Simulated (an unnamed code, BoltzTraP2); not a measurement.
## Strain and the band edges of ScAgTe2 (invented, alpha-NaFeO2 type): cost of one run

unnamed code; DFT PBEsol, scalar-relativistic, plane waves, PAW. The cell holds 4 atoms.

Input file input.yaml:

```yaml
crystal:
  lattice:
    - [2.0643757533, 1.1978571828, 6.8468103765]
    - [-2.0643757533, 1.1978571828, 6.8468103765]
    - [0.0, -2.3957143656, 6.8468103765]
  atoms:
    - { symbol: Ag, position: [1.0, 0.0, 0.0] }
    - { symbol: Sc, position: [0.5, 0.5, 0.5] }
    - { symbol: Te, position: [0.248478799, 0.248478799, 0.248478799] }
    - { symbol: Te, position: [0.751521201, 0.751521201, 0.751521201] }
kpoints:
  mp_grid: { grid: [9, 9, 9] }
hamiltonian:
  xc: pbesol
scf:
  occupations: { method: gaussian, width: 0.01 }
  n_extra_bands: 8
output:
  forces: true
  stress: true
  eigenvalues: true
  eigenstates:
    kpoints:
      - [0.0, 0.5, 0.5]
      - [0.5, 0.0, 0.5]
      - [0.5, 0.5, 0.0]
      - [0.5, 0.5, 0.5]
      - [0.5, 0.5, 0.5]
  write_potential: true
  volumetric_format: npy
relax:
  adjacent_minimum: "off"
  f_tol: 0.002
  max_steps: 30
```

Run with:

```
$ dft run input.yaml --threads 2 --pin off --max-ram 5120MiB --backend cpu --events-out ev --progress --plain --runs-dir out
```

The cutoff in use is 420 eV. For reference, a run of the same kind (4 atoms, 85 k-points, 39 bands and 1,925 plane waves; 19 SCF cycles) took 23 s and 0.56 GiB on the same hardware.

What time and memory should one allow on 2 threads of Arm Neoverse V2, shared host?

A cutoff of 420 eV is a sphere of radius 10.5 Å⁻¹, so a cell of 102 Å³ holds about V·G³/6π² = 1,985 plane waves. At two electrons a band, the 62 electrons need 31 bands, and 8 more are carried. Symmetry cuts the 9×9×9 mesh from 729 to 205 points. The run has 205 k-points, 39 bands and 1,937 plane waves. Taking the work of a cycle as k-points × spins × bands × plane waves, that is 2.4 times the reference, or 55 s at the reference's 19 cycles. The run needed as many. One copy of the wavefunctions takes 0.23 GiB at 16 bytes a coefficient, against 0.095 GiB in the reference; grids, projectors and work arrays come on top. Measured: about 52 s, with a peak of 0.82 GiB. The estimate holds within 25 %.

[Launcher and loader lines and one remark on files are left out of these logs.]

[Logs are printed without paths, hosts, clocks, repeated set-up lines and the standing remarks that a program may print on its own settings, such as how far it seeks lower states.]

[Hosts, paths, dates, database ids (printed as entryN), source tags and the programs' standing remarks are cut or masked in the printed files.]
